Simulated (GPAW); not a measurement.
## Work function of alpha-In2Te3 ferroelectric layer monolayer at several levels

How far do functional and basis move the work function of alpha-In2Te3 ferroelectric layer monolayer? Where a layer proves gapped, the work function hangs on where the smearing puts the Fermi level, and the band edges take its place.

Program: GPAW 26.7.0. Level of theory: GPAW, PAW setups; layer in a repeated cell with vacuum, relaxation of atoms and in-plane cell, in the first sound run; inputs show where later runs differ. Results are calculated unless marked as measured.

## (1) Starting point

The cell holds 5 atoms: 3 Te and 2 In. Cell: a = 4.400 Å, b = 4.400 Å, c = 21.352 Å, α = 90.0°, β = 90.0°, γ = 120.0°. Vacuum lies along c.

## (2) Relaxing the atoms

Forces are removed first; all later runs use this geometry.

The input, run.py:

```python
import json
import numpy as np
from ase import Atoms
from ase.filters import FrechetCellFilter
from ase.optimize import BFGS
from gpaw import GPAW, PW

slab = Atoms(
    ['Te', 'In', 'Te', 'In', 'Te'],
    positions=[
        [0.00000, 0.00000, 7.00000],
        [-0.00000, 2.54034, 8.43981],
        [-0.00000, 2.54034, 11.23981],
        [2.20000, 1.27017, 13.10238],
        [0.00000, 0.00000, 14.35238]],
    cell=[[4.4, 0.0, 0.0], [-2.2, 3.81051, 0.0], [0.0, 0.0, 21.3524]],
    pbc=[True, True, True])

slab.calc = GPAW(mode=PW(600), xc='PBE', kpts={'size': (9, 9, 1), 'gamma': True},
                 occupations={'name': 'fermi-dirac', 'width': 0.05}, nbands='160%',
                 convergence={'density': 1e-05}, maxiter=200,
                 symmetry={'tolerance': 1e-3}, txt='slab.txt')
result = {}
# The in-plane cell is free; stress needs a cell that repeats along all three vectors
path = []
opt = BFGS(FrechetCellFilter(slab, mask=[1, 1, 0, 0, 0, 1]), maxstep=0.2)
opt.attach(lambda: path.append((slab.get_potential_energy(), slab.positions.tolist(), slab.get_forces().tolist())))
result['relaxed'] = bool(opt.run(fmax=0.02, steps=45))
result['path'] = path
result['cell'] = slab.cell.tolist()
print('in-plane lattice', slab.cell.cellpar().round(4)[[0, 1, 5]])
energy = slab.get_potential_energy()
fermi = slab.calc.get_fermi_level()
v = slab.calc.get_electrostatic_potential().mean((0, 1)) - fermi
n = slab.calc.get_pseudo_density().mean((0, 1))
L = slab.cell[2, 2]
z = np.arange(len(v)) * L / len(v)
low, high = slab.positions[:, 2].min(), slab.positions[:, 2].max()
below, above = np.interp([low - 4.8, high + 4.8], z, v)
slopes = [np.interp(x, z, np.gradient(v, z)) for x in (low - 4.8, high + 4.8)]
eps = np.array([[slab.calc.get_eigenvalues(k, s) for k in range(len(slab.calc.get_ibz_k_points()))]
                for s in range(slab.calc.get_number_of_spins())]) - fermi
top, bottom = eps[eps < 0].max(), eps[eps > 0].min()
dipole = slab.get_dipole_moment()[2]
print(f'energy {energy:.4f} eV, Fermi level {fermi:.4f} eV, dipole {dipole:.5f} e A')
print(f'potential 4.8 A off the faces, from the Fermi level: lower {below:.4f} eV, upper {above:.4f} eV')
print(f'slope of the potential there: lower {slopes[0]:.5f}, upper {slopes[1]:.5f} eV/A')
print(f'nearest levels on the mesh: {top:.4f} and {bottom:.4f} eV')
print('magnetic moment', round(slab.get_magnetic_moment(), 3))
result.update(energy=energy, fermi=fermi, dipole=dipole, below=below, above=above, slopes=slopes, edges=[top, bottom],
              z=z.tolist(), v=v.tolist(), n=n.tolist(), positions=slab.positions.tolist(),
              forces=slab.get_forces(apply_constraint=False).tolist(), moments=slab.get_magnetic_moments().tolist())
json.dump(result, open('result.json', 'w'))
```

Command:

```
> OMP_NUM_THREADS=1 OPENBLAS_NUM_THREADS=1 python run.py
```

The program printed:

```text
Step          Energy          fmax
BFGS:    0      -16.408902        1.074203
BFGS:    1      -16.442738        0.923212
BFGS:    2      -16.541888        0.154366
BFGS:    3      -16.542768        0.137529
BFGS:    4      -16.546744        0.047508
BFGS:    5      -16.546819        0.041098
BFGS:    6      -16.547152        0.029572
BFGS:    7      -16.547206        0.018027
in-plane lattice [  4.3893   4.3893 120.    ]
energy -16.5472 eV, Fermi level -0.0979 eV, dipole -0.14346 e A
potential 4.8 A off the faces, from the Fermi level: lower 4.5751 eV, upper 4.8919 eV
slope of the potential there: lower -0.07251, upper -0.07226 eV/A
nearest levels on the mesh: -0.3923 and 0.2699 eV
magnetic moment 0.0
```

It took 13 min on 1 thread of Arm Neoverse V2, shared host; peak memory 0.53 GiB.

This step gave:

```
dipole along the normal                    : -0.1435 e·Å
levels nearest the Fermi level on the mesh : -0.3923, 0.2699 eV from the Fermi level
```

Electrostatic potential energy of an electron (without an applied field's), less the Fermi level, planar mean against z:

z (Å), electrostatic potential energy of an electron (without an applied field's), less the Fermi level, planar mean (eV) and a bar from the least value:
```
      0.0        4.7 ##############################
      0.5        4.7 #############################
      1.0        4.7 #############################
      1.5        4.6 #############################
      2.0        4.6 #############################
      2.5        4.6 #############################
      3.0        4.5 #############################
      3.5        4.5 #############################
      4.0        4.4 #############################
      4.5        4.4 #############################
      5.0        4.2 #############################
      5.5        3.8 ############################
      6.0        2.1 #########################
      6.5       -3.6 ###############
      7.0      -12.8 
      7.5       -9.0 ######
      8.0       -7.7 #########
      8.5      -10.5 ####
      9.0       -3.1 ################
      9.5        1.7 #########################
     10.0        2.5 ##########################
     10.5       -1.2 ####################
     11.0      -10.1 #####
     11.5       -8.3 ########
     12.0       -1.9 ##################
     12.5       -4.5 ##############
     13.0      -10.1 #####
     13.5       -5.5 ############
     14.0       -7.2 #########
     14.5      -12.0 #
     15.0       -3.2 ################
     15.5        2.7 ##########################
     16.0        4.5 #############################
     16.5        4.9 ##############################
     17.0        5.0 ##############################
     17.5        5.0 ##############################
     18.0        5.0 ##############################
     18.5        4.9 ##############################
     19.0        4.9 ##############################
     19.5        4.9 ##############################
     20.0        4.8 ##############################
     20.5        4.8 ##############################
     21.0        4.8 ##############################
```

Pseudo valence density, planar mean against z:

```csv
z (Å),"pseudo valence density, planar mean (e/Å³)"
3.0,2.2e-5
3.5,9.1e-5
4.0,3.7e-4
4.5,0.00150
5.0,0.00608
5.5,0.0241
6.0,0.0854
6.5,0.197
7.0,0.0936
7.5,0.276
8.0,0.458
8.5,0.795
9.0,0.237
9.5,0.0840
10.0,0.0910
10.5,0.175
11.0,0.123
11.5,0.186
12.0,0.223
12.5,0.338
13.0,0.834
13.5,0.378
14.0,0.265
14.5,0.0898
15.0,0.195
15.5,0.0905
16.0,0.0261
16.5,0.00674
17.0,0.00171
17.5,4.4e-4
18.0,1.1e-4
18.5,2.8e-5
```

The relaxation lowered the energy of the cell by 0.138 eV (energies extrapolated to zero smearing; the optimiser's log prints free energies). The largest force left on a free atom is 0.018 eV/Å.

## (3) The slab's potential

The work function is the vacuum plateau of the electrostatic potential less the Fermi level; a dipole layer lets the two faces have plateaus of their own.

This step: GPAW, PAW setups; slab in vacuum (GPAW 26.7.0).

run.py, as its differences from that of step 2:

```diff
@@ -3,4 +3,2 @@
 from ase import Atoms
-from ase.filters import FrechetCellFilter
-from ase.optimize import BFGS
 from gpaw import GPAW, PW
@@ -10,23 +8,16 @@
     positions=[
-        [0.00000, 0.00000, 7.00000],
-        [-0.00000, 2.54034, 8.43981],
-        [-0.00000, 2.54034, 11.23981],
-        [2.20000, 1.27017, 13.10238],
-        [0.00000, 0.00000, 14.35238]],
-    cell=[[4.4, 0.0, 0.0], [-2.2, 3.81051, 0.0], [0.0, 0.0, 21.3524]],
-    pbc=[True, True, True])
+        [-0.00000, -0.00000, 7.00000],
+        [-0.00000, 2.53417, 8.36187],
+        [-0.00000, 2.53417, 11.11619],
+        [2.19466, 1.26708, 12.91231],
+        [-0.00000, 0.00000, 14.37796]],
+    cell=[[4.38931, -0.0, 0.0], [-2.19466, 3.80125, 0.0], [0.0, 0.0, 21.378]],
+    pbc=[True, True, False])
 
-slab.calc = GPAW(mode=PW(600), xc='PBE', kpts={'size': (9, 9, 1), 'gamma': True},
+slab.calc = GPAW(mode=PW(400), xc='PBE', kpts={'size': (9, 9, 1), 'gamma': True},
                  occupations={'name': 'fermi-dirac', 'width': 0.05}, nbands='160%',
                  convergence={'density': 1e-05}, maxiter=200,
+                 poissonsolver={'dipolelayer': 'xy'},
                  symmetry={'tolerance': 1e-3}, txt='slab.txt')
 result = {}
-# The in-plane cell is free; stress needs a cell that repeats along all three vectors
-path = []
-opt = BFGS(FrechetCellFilter(slab, mask=[1, 1, 0, 0, 0, 1]), maxstep=0.2)
-opt.attach(lambda: path.append((slab.get_potential_energy(), slab.positions.tolist(), slab.get_forces().tolist())))
-result['relaxed'] = bool(opt.run(fmax=0.02, steps=45))
-result['path'] = path
-result['cell'] = slab.cell.tolist()
-print('in-plane lattice', slab.cell.cellpar().round(4)[[0, 1, 5]])
 energy = slab.get_potential_energy()
```

The program printed:

```text
energy -16.2237 eV, Fermi level -0.1029 eV, dipole -0.07923 e A
potential 4.8 A off the faces, from the Fermi level: lower 4.3082 eV, upper 5.1579 eV
slope of the potential there: lower -0.00014, upper 0.00017 eV/A
nearest levels on the mesh: -0.3830 and 0.2593 eV
magnetic moment 0.0
```

Elapsed: 74 s, on 1 thread; peak memory 0.26 GiB.

This step gave:

- dipole along the normal: -0.07923 e·Å
- levels nearest the Fermi level on the mesh: -0.3830, 0.2593 eV from the Fermi level
- upper work function: 5.158 eV
- lower work function: 4.308 eV
- upper ionisation energy: 5.541 eV

The electrostatic potential energy of an electron (without an applied field's), less the Fermi level, planar mean by z:

| z (Å) | electrostatic potential energy of an electron (without an applied field's), less the Fermi level, planar mean (eV) |
| --- | --- |
| 0.0 | 4.73 |
| 0.5 | 4.31 |
| 1.0 | 4.31 |
| 1.5 | 4.31 |
| 2.0 | 4.31 |
| 2.5 | 4.31 |
| 3.0 | 4.31 |
| 3.5 | 4.31 |
| 4.0 | 4.30 |
| 4.5 | 4.26 |
| 5.0 | 4.13 |
| 5.5 | 3.61 |
| 6.0 | 1.58 |
| 6.5 | -5.08 |
| 7.0 | -13.1 |
| 7.5 | -8.12 |
| 8.0 | -8.42 |
| 8.5 | -9.86 |
| 9.0 | -2.03 |
| 9.5 | 2.07 |
| 10.0 | 2.25 |
| 10.5 | -2.26 |
| 11.0 | -11.0 |
| 11.5 | -7.05 |
| 12.0 | -1.73 |
| 12.5 | -5.59 |
| 13.0 | -9.87 |
| 13.5 | -5.02 |
| 14.0 | -8.33 |
| 14.5 | -11.2 |
| 15.0 | -1.94 |
| 15.5 | 3.21 |
| 16.0 | 4.66 |
| 16.5 | 5.03 |
| 17.0 | 5.13 |
| 17.5 | 5.15 |
| 18.0 | 5.16 |
| 18.5 | 5.16 |
| 19.0 | 5.16 |
| 19.5 | 5.16 |
| 20.0 | 5.16 |
| 20.5 | 5.16 |
| 21.0 | 5.12 |

The pseudo valence density, planar mean by z:

| z (Å) | pseudo valence density, planar mean (e/Å³) |
| --- | --- |
| 3.0 | 3.0e-5 |
| 3.5 | 1.2e-4 |
| 4.0 | 4.8e-4 |
| 4.5 | 0.00186 |
| 5.0 | 0.00772 |
| 5.5 | 0.0298 |
| 6.0 | 0.101 |
| 6.5 | 0.193 |
| 7.0 | 0.104 |
| 7.5 | 0.301 |
| 8.0 | 0.534 |
| 8.5 | 0.719 |
| 9.0 | 0.191 |
| 9.5 | 0.0798 |
| 10.0 | 0.0992 |
| 10.5 | 0.186 |
| 11.0 | 0.107 |
| 11.5 | 0.212 |
| 12.0 | 0.220 |
| 12.5 | 0.417 |
| 13.0 | 0.788 |
| 13.5 | 0.350 |
| 14.0 | 0.232 |
| 14.5 | 0.107 |
| 15.0 | 0.188 |
| 15.5 | 0.0772 |
| 16.0 | 0.0213 |
| 16.5 | 0.00540 |
| 17.0 | 0.00138 |
| 17.5 | 3.4e-4 |
| 18.0 | 8.5e-5 |
| 18.5 | 2.2e-5 |

The layer is gapped, so the Fermi level lies somewhere inside the gap, set by smearing and numerics, and these work functions are no property of the material; the band edges below the vacuum level are. The potential is flat to 1.7e-4 eV/Å where it is read, so the vacuum is wide enough.

## (4) Self-consistent run: xc = "revPBE"

The same geometry under revPBE, to see how far the functional moves the levels against the vacuum.

run.py, as its differences from that of step 3:

```diff
@@ -16,3 +16,3 @@
 
-slab.calc = GPAW(mode=PW(400), xc='PBE', kpts={'size': (9, 9, 1), 'gamma': True},
+slab.calc = GPAW(mode=PW(400), xc='revPBE', kpts={'size': (9, 9, 1), 'gamma': True},
                  occupations={'name': 'fermi-dirac', 'width': 0.05}, nbands='160%',
```

The program printed:

```text
energy -14.9041 eV, Fermi level -0.0001 eV, dipole -0.08070 e A
potential 4.8 A off the faces, from the Fermi level: lower 4.1969 eV, upper 5.0625 eV
slope of the potential there: lower -0.00016, upper 0.00019 eV/A
nearest levels on the mesh: -0.4111 and 0.2874 eV
magnetic moment 0.0
```

Wall time 76 s (1 thread); peak memory 0.26 GiB.

This step gave:

```yaml
dipole_along_the_normal: -0.08070 e·Å
levels_nearest_the_fermi_level_on_the_mesh: -0.4111, 0.2874 eV from the Fermi level
upper_work_function: 5.062 eV
lower_work_function: 4.197 eV
upper_ionisation_energy: 5.474 eV
```

The electrostatic potential energy of an electron (without an applied field's), less the Fermi level, planar mean oscillates, so the rows of the table below give means over windows of 2.14 Å about each position, cut where the curve ends. Its maxima inside the range that stand out by 2 % of the span (Å: eV): 7.7: -6.89, 9.8: 2.48, 12.1: -1.81, 13.6: -4.80. Its minima: 7.1: -13.4, 8.3: -11.0, 11.1: -11.7, 12.9: -10.2, 14.3: -12.3.

The electrostatic potential energy of an electron (without an applied field's), less the Fermi level, planar mean by z; means over each step:

z (Å), electrostatic potential energy of an electron (without an applied field's), less the Fermi level, planar mean (eV) and a bar from the least value:
```
     1.07        4.2 ############################
     3.21        4.2 ############################
     5.35        2.8 #########################
     7.49       -9.5 
     9.63       -0.9 ##################
    11.77       -6.5 ######
    13.91       -8.0 ###
    16.05        3.7 ###########################
    18.19        5.1 ##############################
    20.33        5.0 ##############################
```

Table of pseudo valence density, planar mean by z:

```csv
z (Å),"pseudo valence density, planar mean (e/Å³)"
0.00,0
0.64,0
1.07,0
1.71,1.8e-6
2.35,4.5e-6
2.78,1.6e-5
3.42,9.6e-5
4.06,5.5e-4
4.49,0.00176
5.13,0.0105
5.77,0.0586
6.20,0.151
6.84,0.114
7.48,0.297
7.91,0.438
8.55,0.679
9.19,0.120
9.62,0.0745
10.26,0.142
10.90,0.130
11.54,0.229
11.97,0.218
12.61,0.536
13.25,0.523
13.68,0.309
14.32,0.0937
14.96,0.195
15.39,0.0969
16.03,0.0189
16.67,0.00320
17.10,9.9e-4
17.74,1.7e-4
18.39,3.1e-5
18.81,1.0e-5
19.45,9.8e-7
20.10,1.1e-6
20.52,9.0e-7
21.16,0
```

Force by atom:

```
atom  x (eV/Å)  y (eV/Å)  z (eV/Å)   size
 Te1     0.000     0.000    -0.120  0.120
 In2     0.000     0.000     0.007  0.007
 Te3     0.000     0.000    -0.003  0.003
 In4     0.000     0.000    -0.003  0.003
 Te5     0.000     0.000     0.120  0.120
```

The highest filled level lies 0.411 eV under the Fermi level, so the ionisation energy from the upper face is 5.062 + 0.411 = 5.474 eV, against 5.541 eV in the base run.

## (5) Self-consistent run: xc = "LDA"

The same geometry under LDA, to see how far the functional moves the levels against the vacuum.

run.py, as its differences from that of step 4:

```diff
@@ -16,3 +16,3 @@
 
-slab.calc = GPAW(mode=PW(400), xc='revPBE', kpts={'size': (9, 9, 1), 'gamma': True},
+slab.calc = GPAW(mode=PW(400), xc='LDA', kpts={'size': (9, 9, 1), 'gamma': True},
                  occupations={'name': 'fermi-dirac', 'width': 0.05}, nbands='160%',
```

The program printed:

```text
energy -18.9904 eV, Fermi level -0.4174 eV, dipole -0.07530 e A
potential 4.8 A off the faces, from the Fermi level: lower 4.6021 eV, upper 5.4089 eV
slope of the potential there: lower -0.00011, upper 0.00014 eV/A
nearest levels on the mesh: -0.3199 and 0.1941 eV
magnetic moment 0.0
```

Run time: 75 s. Hardware: 1 thread; peak memory 0.26 GiB.

This step gave:

- dipole along the normal: -0.07530 e·Å
- levels nearest the Fermi level on the mesh: -0.3199, 0.1941 eV from the Fermi level
- upper work function: 5.409 eV
- lower work function: 4.602 eV
- upper ionisation energy: 5.729 eV

Table of electrostatic potential energy of an electron (without an applied field's), less the Fermi level, planar mean by z:

```csv
z (Å),"electrostatic potential energy of an electron (without an applied field's), less the Fermi level, planar mean (eV)"
0.0,5.01
0.5,4.60
1.0,4.60
1.5,4.60
2.0,4.60
2.5,4.60
3.0,4.60
3.5,4.60
4.0,4.59
4.5,4.56
5.0,4.43
5.5,3.91
6.0,1.90
6.5,-4.73
7.0,-12.8
7.5,-7.72
8.0,-8.03
8.5,-9.46
9.0,-1.58
9.5,2.48
10.0,2.62
10.5,-1.90
11.0,-10.6
11.5,-6.69
12.0,-1.34
12.5,-5.21
13.0,-9.53
13.5,-4.66
14.0,-7.98
14.5,-10.9
15.0,-1.64
15.5,3.48
16.0,4.92
16.5,5.29
17.0,5.38
17.5,5.40
18.0,5.41
18.5,5.41
19.0,5.41
19.5,5.41
20.0,5.41
20.5,5.41
21.0,5.38
```

The highest filled level lies 0.320 eV under the Fermi level, so the ionisation energy from the upper face is 5.409 + 0.320 = 5.729 eV, against 5.541 eV in the base run.

## (6) Self-consistent run: xc = "vdW-DF2"

The same geometry under vdW-DF2, to see how far the functional moves the levels against the vacuum (the van der Waals functionals take revPBE setups).

run.py, as its differences from that of step 5:

```diff
@@ -16,3 +16,3 @@
 
-slab.calc = GPAW(mode=PW(400), xc='LDA', kpts={'size': (9, 9, 1), 'gamma': True},
+slab.calc = GPAW(mode=PW(400), xc='vdW-DF2', kpts={'size': (9, 9, 1), 'gamma': True},
                  occupations={'name': 'fermi-dirac', 'width': 0.05}, nbands='160%',
```

The program printed:

```text
energy -519.1929 eV, Fermi level -0.3085 eV, dipole -0.07633 e A
potential 4.8 A off the faces, from the Fermi level: lower 4.7115 eV, upper 5.5298 eV
slope of the potential there: lower -0.00069, upper 0.00064 eV/A
nearest levels on the mesh: -0.3369 and 0.2136 eV
magnetic moment 0.0
```

Elapsed: 1.8 min, on 1 thread; peak memory 0.48 GiB.

Numbers from this step:

```
dipole along the normal                    : -0.07633 e·Å
levels nearest the Fermi level on the mesh : -0.3369, 0.2136 eV from the Fermi level
upper work function                        : 5.530 eV
lower work function                        : 4.712 eV
upper ionisation energy                    : 5.867 eV
```

The electrostatic potential energy of an electron (without an applied field's), less the Fermi level, planar mean oscillates, so the rows of the table below give means over windows of 2.14 Å about each position, cut where the curve ends. Its maxima inside the range that stand out by 2 % of the span (Å: eV): 7.7: -6.74, 9.8: 2.59, 12.1: -1.80, 13.6: -4.79. Its minima: 7.1: -13.2, 8.3: -10.9, 11.1: -11.6, 12.9: -10.3, 14.3: -12.2.

The electrostatic potential energy of an electron (without an applied field's), less the Fermi level, planar mean by z; means over each step:

```csv
z (Å),"electrostatic potential energy of an electron (without an applied field's), less the Fermi level, planar mean (eV)"
1.07,4.75
3.21,4.71
5.35,3.17
7.49,-9.38
9.63,-0.717
11.77,-6.48
13.91,-8.01
16.05,4.08
18.19,5.52
20.33,5.51
```

The highest filled level lies 0.337 eV under the Fermi level, so the ionisation energy from the upper face is 5.530 + 0.337 = 5.867 eV, against 5.541 eV in the base run.

## (7) Self-consistent run: xc = "RPBE"

The same geometry under RPBE, to see how far the functional moves the levels against the vacuum.

run.py, as its differences from that of step 6:

```diff
@@ -16,3 +16,3 @@
 
-slab.calc = GPAW(mode=PW(400), xc='vdW-DF2', kpts={'size': (9, 9, 1), 'gamma': True},
+slab.calc = GPAW(mode=PW(400), xc='RPBE', kpts={'size': (9, 9, 1), 'gamma': True},
                  occupations={'name': 'fermi-dirac', 'width': 0.05}, nbands='160%',
```

The program printed:

```text
energy -14.7062 eV, Fermi level 0.0159 eV, dipole -0.08117 e A
potential 4.8 A off the faces, from the Fermi level: lower 4.1949 eV, upper 5.0656 eV
slope of the potential there: lower -0.00016, upper 0.00020 eV/A
nearest levels on the mesh: -0.4169 and 0.2925 eV
magnetic moment 0.0
```

It took 77 s on 1 thread; peak memory 0.26 GiB.

This step gave:

```yaml
dipole_along_the_normal: -0.08117 e·Å
levels_nearest_the_fermi_level_on_the_mesh: -0.4169, 0.2925 eV from the Fermi level
upper_work_function: 5.066 eV
lower_work_function: 4.195 eV
upper_ionisation_energy: 5.482 eV
```

The highest filled level lies 0.417 eV under the Fermi level, so the ionisation energy from the upper face is 5.066 + 0.417 = 5.482 eV, against 5.541 eV in the base run.

(Part 1 of 2 ends here.)

[Logs are printed without paths, hosts, clocks, repeated set-up lines and the standing remarks that a program may print on its own settings, such as how far it seeks lower states.]

[Hosts, paths, dates, database ids (printed as entryN), source tags and the programs' standing remarks are cut or masked in the printed files.]
